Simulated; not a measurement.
# Li(110) / 5.0 Å vacuum / Li(110): how fine must the k-mesh be?, part 2 of 2

Aim: the cost and the error of coarse meshes across the current in Li(110) / 5.0 Å vacuum / Li(110).

unnamed code; plane-wave DFT, PBE, PAW files; density and current solved under bias between two reservoirs (Landauer), atoms on ideal sites.

So far. Step 4 (Transmission mesh of span 50 Å): The biased cycles converged, and the potential of a lead differs from one period to the next by at most 28 meV, within some hundredths of an eV as wanted.

## Step 5: Transmission mesh of span 90 Å

This rung takes 10×10 points for the density and 32×32 for the transmission; the ladder names a rung by the width, 90 Å, that the transmission's count times the spacing of lattice rows has to reach.

 

File input.yaml:

```yaml
crystal:
  lattice:
    - [1.755, -2.481944802, 0.0]
    - [1.755, 2.481944802, 0.0]
    - [0.0, 0.0, 63.6750064354]
  atoms:
    - { symbol: Li, position: [0.0, 0.0, 0.1099332437] }
    - { symbol: Li, position: [0.5, 0.5, 0.1489115641] }
    - { symbol: Li, position: [0.0, 0.0, 0.1878898845] }
    - { symbol: Li, position: [0.5, 0.5, 0.2268682049] }
    - { symbol: Li, position: [0.0, 0.0, 0.2658465253] }
    - { symbol: Li, position: [0.5, 0.5, 0.3048248457] }
    - { symbol: Li, position: [0.0, 0.0, 0.3438031661] }
    - { symbol: Li, position: [0.5, 0.5, 0.3827814865] }
    - { symbol: Li, position: [0.0, 0.0, 0.4217598069] }
    - { symbol: Li, position: [0.5, 0.5, 0.4607381273] }
    - { symbol: Li, position: [0.5, 0.5, 0.5392618727] }
    - { symbol: Li, position: [0.0, 0.0, 0.5782401931] }
    - { symbol: Li, position: [0.5, 0.5, 0.6172185135] }
    - { symbol: Li, position: [0.0, 0.0, 0.6561968339] }
    - { symbol: Li, position: [0.5, 0.5, 0.6951751543] }
    - { symbol: Li, position: [0.0, 0.0, 0.7341534747] }
    - { symbol: Li, position: [0.5, 0.5, 0.7731317951] }
    - { symbol: Li, position: [0.0, 0.0, 0.8121101155] }
    - { symbol: Li, position: [0.5, 0.5, 0.8510884359] }
    - { symbol: Li, position: [0.0, 0.0, 0.8900667563] }
kpoints:
  mp_grid: { grid: [10, 10, 1] }
hamiltonian:
  xc: pbe
scf:
  occupations: { method: fermi_dirac, width: 0.1 }
  max_iter: 80
output:
  current_voltage:
    leads: [[4, 6], [14, 16]]
    bias: [0.5]
    kmesh: [32, 32]
    de: 0.036
    electrode_ends: [9, 10]
  write_potential: true
  write_density: true
  volumetric_format: npy
```

Command:

```
dft run input.yaml --threads 8 --pin off --max-ram 14336MiB --backend cpu --events-out ev --progress --plain --runs-dir out
```

Numbers of over 12 decimals in the logs are rounded to 6 here.

What it wrote:

```text
[...]
Crystal: 20 atoms, lattice volume = 554.713 Å³
Basis set: ecut = 420 eV, 10753 PW (Γ)
Bands: 50, of which v1, the nominal top of the filled ones, is band 30 counted from 1 (29 counted from 0)
Symmetry: 8 space group operations
[...]
k-points: 31 of 100
[...]
SCF iter   1: F=—  HF=-4092.828857 eV  |F-HF|=—  |Δ(HF+E_count)|=         —  Δρ=8.88e-4  dr2=5.10e-1  ethr=1.77e-3  ⟨swp⟩=13.0  Hψ=10123  notcnv=0  defer=28
[...]
SCF iter   6: F=-4092.827055 eV  HF=-4092.827055 eV  |F-HF|=9.74e-9  |Δ(HF+E_count)|=   1.36e-7  Δρ=1.54e-6  dr2=5.87e-8  ethr=1.67e-10  ⟨swp⟩=19.4  Hψ=6637  notcnv=0
SCF 1 converged in 6 iterations: F = -4092.827055 eV  dr2 = 5.87e-8
[...]
bias +0 V, iteration  1: dr2 3.16e-4 eV, mean Fermi level -0.0015 eV
bias +0 V, iteration  2: dr2 8.75e-6 eV, mean Fermi level 0.0002 eV
bias +0 V, iteration  3: dr2 1.09e-6 eV, mean Fermi level 0.0005 eV
bias +0 V, iteration  4: dr2 2.08e-7 eV, mean Fermi level 0.0007 eV
bias +0 V, iteration  5: dr2 1.08e-8 eV, mean Fermi level 0.0008 eV
bias +0.5 V, iteration  1: dr2 1.03e2 eV, mean Fermi level -0.0165 eV
bias +0.5 V, iteration  2: dr2 2.24e-1 eV, mean Fermi level -0.0063 eV
bias +0.5 V, iteration  3: dr2 1.44e-2 eV, mean Fermi level -0.0023 eV
bias +0.5 V, iteration  4: dr2 8.06e-5 eV, mean Fermi level -0.0027 eV
bias +0.5 V, iteration  5: dr2 1.71e-6 eV, mean Fermi level -0.0025 eV
bias +0.5 V, iteration  6: dr2 6.31e-7 eV, mean Fermi level -0.0025 eV
bias +0.5 V, iteration  7: dr2 2.28e-8 eV, mean Fermi level -0.0025 eV
transmission: 932 of 9282 steps passed
transmission: 1866 of 9282 steps passed
[...]
transmission: 9282 of 9282 steps passed
[...]
SCF converged after 6 iterations
Free energy (F): -4092.827055 eV
[...]
Internal energy: -4092.471156 eV  (E = F + TS)
E sigma→0 (E₀):  -4092.649106 eV
Entropy (-TS):   -0.355900 eV (-17.795 meV/atom)
Fermi energy:    -0.000723 eV
[...]
--- Band table (eV; the first three rows and the last of 31) ---
  k-point 0: bands = [... 26 lower, -2.8916, -2.8678, -2.5341, -2.4960, -2.1053, -2.0450, -1.6095, -1.5136, ... 16 higher]
  k-point 1: bands = [... 26 lower, -2.7518, -2.7283, -2.3935, -2.3560, -1.9632, -1.9039, -1.4646, -1.3704, ... 16 higher]
  k-point 2: bands = [... 26 lower, -2.3344, -2.3120, -1.9753, -1.9396, -1.5424, -1.4863, -1.0379, -0.9493, ... 16 higher]
  k-point 30: bands = [... 26 lower, 0.9996, 1.0153, 1.4431, 1.4664, 1.9819, 2.0147, 2.6150, 2.6594, ... 16 higher]
--- Current–voltage curve ---
[...]
electrodes : end at 29.34 and 34.34 Å
  density    : 87 bands, filled at a thermal energy of 1.000e-1 eV; current at 300 K
[...]
At 0 V the conductance is 1.8724e-5 S, 2.1493e14 S/m².
```

Wall time 6.3 min (8 threads of Arm Neoverse V1, shared host); peak memory 3.3 GiB; 40 min of CPU time.

Numbers from this step:

```yaml
free_energy: -4092.8271 eV
energy_at_zero_smearing: -4092.6491 eV
fermi_energy: -7.23e-4 eV
conductance_at_0_v: 2.15e14 S/m²
conductance_at_0_v_per_cell: 0.2417 G₀
current_at_0p5_v: 8.87e-6 A
voltage_drop_at_0p5_v: 0.4202 V
i_v_at_the_lowest_positive_bias_per_cell: 0.2290 G₀
```

Cell area 8.712 Å². Table of current through one cell, I by bias:

```
bias (V)  current through one cell, I (μA)
   0.000                                 0
   0.500                              8.87
```

Curves for up to five of the biases; the window between the two Fermi levels is ±V/2. Transmission per spin, zone mean against energy, zero at the mean Fermi level; read off at these points:

```
energy (eV)    0 V  0.5 V
     -0.540      -  0.143
     -0.504      -  0.149
     -0.468      -  0.155
     -0.432      -  0.161
     -0.396      -  0.167
     -0.360      -  0.174
     -0.324      -  0.181
     -0.288  0.190  0.187
     -0.252  0.197  0.194
     -0.216  0.204  0.201
     -0.180  0.210  0.207
     -0.144  0.217  0.214
     -0.108  0.224  0.220
     -0.072  0.229  0.226
     -0.036  0.236  0.232
      0.000  0.242  0.237
      0.036  0.248  0.241
      0.072  0.253  0.242
      0.108  0.257  0.243
      0.144  0.262  0.242
      0.180  0.266  0.243
      0.216  0.269  0.242
      0.252  0.271  0.244
      0.288  0.272  0.245
      0.324      -  0.244
      0.360      -  0.242
      0.396      -  0.244
      0.432      -  0.245
      0.468      -  0.245
      0.504      -  0.242
      0.540      -  0.242
```

The open channels of the leads at 0 V, zone mean by energy, zero at the Fermi level:

```
energy (eV)  channels left  channels right
     -0.288          0.778           0.778
     -0.252          0.786           0.786
     -0.216          0.794           0.794
     -0.180          0.794           0.794
     -0.144          0.804           0.804
     -0.108          0.819           0.819
     -0.072          0.819           0.819
     -0.036          0.827           0.827
      0.000          0.839           0.839
      0.036          0.858           0.858
      0.072          0.866           0.866
      0.108          0.874           0.874
      0.144          0.886           0.886
      0.180          0.899           0.899
      0.216          0.903           0.903
      0.252          0.917           0.917
      0.288          0.915           0.915
```

Hartree potential energy less that at 0 V, planar mean, 0.5 V against z:

```
z (Å)  Hartree potential energy less that at 0 V, planar mean, 0.5 V (eV)
    0                                                              4.1e-4
    2                                                               0.102
    4                                                               0.199
    6                                                               0.252
    8                                                               0.246
   10                                                               0.242
   12                                                               0.238
   14                                                               0.232
   16                                                               0.217
   18                                                               0.206
   20                                                               0.215
   22                                                               0.218
   24                                                               0.215
   26                                                               0.216
   28                                                               0.206
   30                                                               0.204
   32                                                              0.0122
   34                                                              -0.230
   36                                                              -0.201
   38                                                              -0.200
   40                                                              -0.208
   42                                                              -0.223
   44                                                              -0.221
   46                                                              -0.210
   48                                                              -0.223
   50                                                              -0.240
   52                                                              -0.247
   54                                                              -0.249
   56                                                              -0.253
   58                                                              -0.256
   60                                                              -0.185
   62                                                             -0.0847
```

The conductance at 0 V is 2.1e14 S/m², 0.83 % over the 2.1e14 S/m² of the last finished run.

## Step 6: The ladder

This step: plane-wave DFT, PBE, PAW files; density and current solved under bias between two reservoirs (Landauer), atoms on ideal sites; current against the mesh across the current.

Current at 0.5 V against span of the transmission's mesh:

```
span of the transmission's mesh (Å)  current at 0.5 V (μA)
                               12.0                   9.18
                               25.0                   8.79
                               50.0                   8.80
                               90.0                   8.87
```

Conductance at 0 V against span of the transmission's mesh:

```
span of the transmission's mesh (Å)  conductance at 0 V (S/m²)
                               12.0                     2.3e14
                               25.0                     2.1e14
                               50.0                     2.1e14
                               90.0                     2.1e14
```

## Step 7: Results

```
current at 0.5 V, least span asked of the mesh across the current 50 Å : 8.800 µA
current at 0.5 V, least span asked of the mesh across the current 90 Å : 8.872 µA
```

**Reading.** Over the ladder the current at 0.5 V spans 4.5 %. Against the dearest finished run (6.3 min), the cheapest (36 s) is 3.5 % off in the current and the next-dearest (2.5 min) 0.81 %. The dearest run is a reference, not a converged limit. Both meshes change along the ladder, but the two middle rungs share the density's mesh: between them the current moves by 0.092 %, the effect of the transmission's mesh alone. On every other k-point the current of the dearest run differs by up to 0.065 % (at 0.5 V), a sign, though no proof, that the mesh serves. The drop across the junction at 0.5 V runs from 0.406 to 0.459 V, and the leads' misfit from 22 to 28 meV.

[Logs are printed without paths, hosts, clocks, repeated set-up lines and the standing remarks that a program may print on its own settings, such as how far it seeks lower states.]

[Hosts, paths, dates, database ids (printed as entryN), source tags and the programs' standing remarks are cut or masked in the printed files.]
